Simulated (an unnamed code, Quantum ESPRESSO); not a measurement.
# bismuthene, 1 layer in an electric field, part 6 of 6

Wanted: polarisability and gap of bismuthene, 1 layer against a perpendicular field.

Quantum ESPRESSO 7.5; plane-wave DFT, PBE, GBRV ultrasoft pseudopotentials; geometry and cross-check by the unnamed code with PAW datasets.

So far. Step 14 (Density by pp.x): The density integrates to 30.000 electrons, as the 30 of the input ask. Step 19 (The same in the unnamed code: field 0.1 V/Å): At 0.1 V/Å the unnamed code's dipole is 0.0431 e Å against 0.0431 from pw.x.

## (22) Ground state, with K_POINTS = [8, 8, 1], smearing = mv and degauss = 0.05

A sensitivity test on the input.

Level of this step: plane-wave DFT, PBE, GBRV ultrasoft pseudopotentials (Quantum ESPRESSO 7.5).

Input file f1.w0.in:

```
&control
  prefix = 'f1.w0'
  outdir = './out'
  pseudo_dir = './pseudo'
  calculation = 'scf'
  tprnfor = .true.
  tefield = .true.
  dipfield = .true.
/
&system
  ibrav = 0
  nat = 2
  ntyp = 1
  ecutwfc = 40
  ecutrho = 200
  occupations = 'smearing'
  smearing = 'mv'
  degauss = 0.05
  edir = 3
  emaxpos = 0.97
  eopreg = 0.04
  eamp = 0.00194469
/
&electrons
  conv_thr = 1e-09
  mixing_beta = 0.4
  electron_maxstep = 120
  mixing_mode = 'plain'
/
ATOMIC_SPECIES
  Bi  208.9804  bi_pbe_v1.uspp.F.UPF
CELL_PARAMETERS angstrom
  4.34877137279949 -0.00000000000000 0.00000000000000
  -2.17438568639975 3.76614648409489 -0.00000000000000
  0.00000000000000 0.00000000000000 18.74000000000000
ATOMIC_POSITIONS crystal
  Bi  0.666666666667 0.333333333333 0.454114182466
  Bi  0.333333333333 0.666666666667 0.545885817534
K_POINTS automatic
  8 8 1 0 0 0
```

Run with:

```bash
OMP_NUM_THREADS=1 mpirun -n 4 pw.x -nk 4 -in f1.w0.in > f1.w0.out
```

The program printed:

```text
[banner, memory and clock lines left out]
Program PWSCF v.7.5 starts
[citation notice left out]

[...]
bravais-lattice index     =            0
     lattice parameter (alat)  =       8.2180  a.u.
     unit-cell volume          =    2071.2378 (a.u.)^3
     number of atoms/cell      =            2
     number of atomic types    =            1
     number of electrons       =        30.00
     number of Kohn-Sham states=           19
     kinetic-energy cutoff     =      40.0000  Ry
     charge density cutoff     =     200.0000  Ry
     scf convergence threshold =      1.0E-09
     mixing beta               =       0.4000
     number of iterations used =            8  plain     mixing
     Exchange-correlation= SLA  PW   PBE  PBE
                           (   1   4   3   4   0   0   0)

[...]
PseudoPot. # 1 for Bi read from file:
     ./pseudo/bi_pbe_v1.uspp.F.UPF
     Pseudo is Ultrasoft + core correction, Zval = 15.0
     Generated by new atomic code, or converted to UPF format
     Using radial grid of  899 points,  6 beta functions with:
                l(1) =   0
                l(2) =   0
                l(3) =   1
                l(4) =   1
                l(5) =   2
                l(6) =   2
     Q(r) pseudized with  6 coefficients,  rinner =    1.000   1.000   1.000
                                                       1.000   1.000

     atomic species   valence    mass     pseudopotential
     Bi               15.00   208.98040     Bi( 1.00)

     No symmetry found

[...]
number of k points=    34  Marzari-Vanderbilt smearing, width (Ry)=  0.0500
[...]
Dense  grid:    98949 G-vectors     FFT dimensions: (  40,  40, 160)

     Smooth grid:    70907 G-vectors     FFT dimensions: (  36,  36, 144)

     Check: negative core charge=   -0.000006

     Initial potential from superposition of free atoms

     starting charge      27.9999, renormalised to      30.0000

     negative rho (up, down):  9.056E-02 0.000E+00

     Adding external electric field

     Computed dipole along edir(3) :
        Dipole                0.0000 Ry au,          0.0000 Debye
        Dipole field          0.0000 Ry au,

        E field amplitude [Ha a.u.]:  1.9447E-03
        Potential amp.        0.1322 Ry
        Total length         33.9969 bohr

     Starting wfcs are   18 randomized atomic wfcs +    1 random wfcs

     Self-consistent Calculation

     iteration #  1     ecut=    40.00 Ry     beta= 0.40
     Davidson diagonalization with overlap
     ethr =  1.00E-02,  avg # of iterations =  8.3

     negative rho (up, down):  8.345E-02 0.000E+00

     Adding external electric field

     Computed dipole along edir(3) :
        Dipole                0.4170 Ry au,          1.0598 Debye
        Dipole field          0.0025 Ry au,

        E field amplitude [Ha a.u.]:  1.9447E-03
        Potential amp.       -0.0398 Ry
        Total length         33.9969 bohr

     total energy              =    -370.37947545 Ry
     estimated scf accuracy    <       1.49577169 Ry

     iteration #  2     ecut=    40.00 Ry     beta= 0.40
[...]
negative rho (up, down):  8.417E-02 0.000E+00

[...]
Dipole               -0.5941 Ry au,         -1.5101 Debye
[...]
E field amplitude [Ha a.u.]:  1.9447E-03
[...]
total energy              =    -370.42568481 Ry
     estimated scf accuracy    <       0.28098766 Ry

     iteration #  3     ecut=    40.00 Ry     beta= 0.40
[...]
Minimization algorithm failed to find Fermi energy: reverting to bisection
     Possible cause: smearing is larger than the electronic band-gap.

     negative rho (up, down):  8.472E-02 0.000E+00

[...]
Dipole                0.1174 Ry au,          0.2983 Debye
[...]
E field amplitude [Ha a.u.]:  1.9447E-03
[...]
total energy              =    -370.41355351 Ry
     estimated scf accuracy    <       1.10807053 Ry

     iteration #  4     ecut=    40.00 Ry     beta= 0.40
[...]
negative rho (up, down):  8.657E-02 0.000E+00

[...]
Dipole                0.1030 Ry au,          0.2618 Debye
[...]
E field amplitude [Ha a.u.]:  1.9447E-03
[...]
total energy              =    -370.52206808 Ry
     estimated scf accuracy    <       0.00685897 Ry

     iteration #  5     ecut=    40.00 Ry     beta= 0.40
[...]
negative rho (up, down):  8.732E-02 0.000E+00

[...]
Dipole                0.0783 Ry au,          0.1991 Debye
[...]
E field amplitude [Ha a.u.]:  1.9447E-03
[...]
total energy              =    -370.52318738 Ry
     estimated scf accuracy    <       0.00133116 Ry

     iteration #  6     ecut=    40.00 Ry     beta= 0.40
[...]
negative rho (up, down):  8.792E-02 0.000E+00

[...]
Dipole                0.0791 Ry au,          0.2011 Debye
[...]
E field amplitude [Ha a.u.]:  1.9447E-03
[...]
total energy              =    -370.52333205 Ry
     estimated scf accuracy    <       0.00017084 Ry

[...]
iteration #  9     ecut=    40.00 Ry     beta= 0.40
[...]
negative rho (up, down):  8.790E-02 0.000E+00

[...]
Dipole                0.0813 Ry au,          0.2066 Debye
[...]
E field amplitude [Ha a.u.]:  1.9447E-03
[...]
total energy              =    -370.52336169 Ry
     estimated scf accuracy    <       0.00000107 Ry

     iteration # 10     ecut=    40.00 Ry     beta= 0.40
[...]
negative rho (up, down):  8.790E-02 0.000E+00

[...]
Dipole                0.0812 Ry au,          0.2065 Debye
[...]
E field amplitude [Ha a.u.]:  1.9447E-03
[...]
total energy              =    -370.52336187 Ry
     estimated scf accuracy    <       0.00000002 Ry

     iteration # 11     ecut=    40.00 Ry     beta= 0.40
[...]
negative rho (up, down):  8.789E-02 0.000E+00

[...]
Dipole                0.0813 Ry au,          0.2067 Debye
[...]
E field amplitude [Ha a.u.]:  1.9447E-03
[...]
total energy              =    -370.52336189 Ry
     estimated scf accuracy    <       0.00000001 Ry

     iteration # 12     ecut=    40.00 Ry     beta= 0.40
[...]
negative rho (up, down):  8.789E-02 0.000E+00

[...]
Dipole                0.0814 Ry au,          0.2070 Debye
[...]
E field amplitude [Ha a.u.]:  1.9447E-03
[...]
End of self-consistent calculation

          k = 0.0000 0.0000 0.0000 (  8885 PWs)   bands (ev):

   -23.6330 -23.6330 -23.5092 -23.5092 -23.4746 -23.3343 -23.3343 -23.3077
   -23.2201 -23.2201 -13.3534  -9.4370  -1.7464  -1.0507  -1.0507  -0.4849
     1.5232   1.5232   2.4166

          k = 0.0000 0.1443 0.0000 (  8855 PWs)   bands (ev):

   -23.6309 -23.6206 -23.5084 -23.5011 -23.4698 -23.3396 -23.3355 -23.3104
   -23.2361 -23.2210 -13.2162  -9.4970  -2.2899  -1.7165  -1.3557   0.3560
     1.2075   1.7813   2.6187

[...]
the Fermi energy is    -1.1591 ev

!    total energy              =    -370.52336188 Ry
     estimated scf accuracy    <          6.3E-10 Ry
     smearing contrib. (-TS)   =       0.01501221 Ry
     internal energy E=F+TS    =    -370.53837409 Ry

     The total energy is F=E-TS. E is the sum of the following terms:
     one-electron contribution =    -873.72893096 Ry
     hartree contribution      =     443.42803546 Ry
     xc contribution           =    -129.17663018 Ry
     ewald contribution        =     188.93942804 Ry
     electric field correction =      -0.00027646 Ry

     convergence has been achieved in  12 iterations

     negative rho (up, down):  8.789E-02 0.000E+00

     Forces acting on atoms (cartesian axes, Ry/au):

     atom    1 type  1   force =    -0.00000048    0.00000022   -0.00590279
     atom    2 type  1   force =     0.00000048   -0.00000022    0.00590279

     Total force =     0.008348     Total SCF correction =     0.000139

[...]
```

Hardware: 4 MPI ranks of Arm Neoverse V2, shared host.

The changed values were drawn from a wide range, not chosen for quality; the comparison shows what they did here together.

Beside the run it was changed from:

| quantity | this run | unchanged run | difference |
| --- | --- | --- | --- |
| dipole along the normal (e·Å) | 0.04310 | 0.04308 | 2.1e-5 |
| free energy (eV) | -5041.227 | -5041.283 | 0.056 |
| SCF iterations | 12 | 9 |  |

The free energy moves by +28 meV an atom.

This run starts from superposed atoms, the unchanged one from a saved density, so their iteration counts don't compare.

The physical values in this table stay within 0.05 %.

## (23) By hand

α = Δp/E = (0.04308 − (0.00002)) e Å / 0.1 V/Å = 0.4305 e Å²/V; times e/(4πε₀) = 14.40 V Å this is 6.200 Å³. With A = 16.378 Å², 4πα/A = 4.757 Å.

## (24) Outcome

```yaml
polarisability_along_the_normal_a_cell: 6.20 Å³
sheet_polarisability_4pi_alpha_a: 4.76 Å
dipole_without_a_field: 0 e·Å
kohn_sham_ionisation_potential_upper_face: 4.19 eV
gap_along_the_path_at_0_v_a: 0.56 eV
gap_along_the_path_at_0p2_v_a: 0.56 eV
gap_along_the_path_at_0p3_v_a: 0.56 eV
```

**Reading.** The sheet answers a field with a polarisability of 6.20 Å³ a cell, or 4πα/A = 4.76 Å (PBE, GBRV ultrasoft). In pw.x the dipole follows the field linearly over the range tried. A perfect conductor 4.76 Å thick would screen alike; the outer atoms lie 1.72 Å apart. At 0.1 V/Å the sheet takes 0.476 eV off the potential drop. At 0.2 V/Å the gap along the path is unchanged within 0.01 eV. Quantum ESPRESSO and the unnamed code give 6.202 and 6.205 Å³ for the polarisability (pw.x from 0 and 0.1 V/Å, the unnamed code from ±0.1 V/Å), which agree. The ions stay at their zero-field places, so this is the electrons' response alone. Semilocal gaps are too small, and in strong fields empty levels can belong to the vacuum. Spin-orbit coupling is left out; depending on the atoms that carry the levels of interest, it can split and shift them by tenths of an eV to an eV or more.

[Logs are printed without paths, hosts, clocks, repeated set-up lines and the standing remarks that a program may print on its own settings, such as how far it seeks lower states.]

[Hosts, paths, dates, database ids (printed as entryN), source tags and the programs' standing remarks are cut or masked in the printed files.]

[Maps of the electrostatic potential energy from the unnamed code leave out the sawtooth potential of an applied field or a dipole correction, so their vacuum need not be flat; planar profiles and work functions include it.]
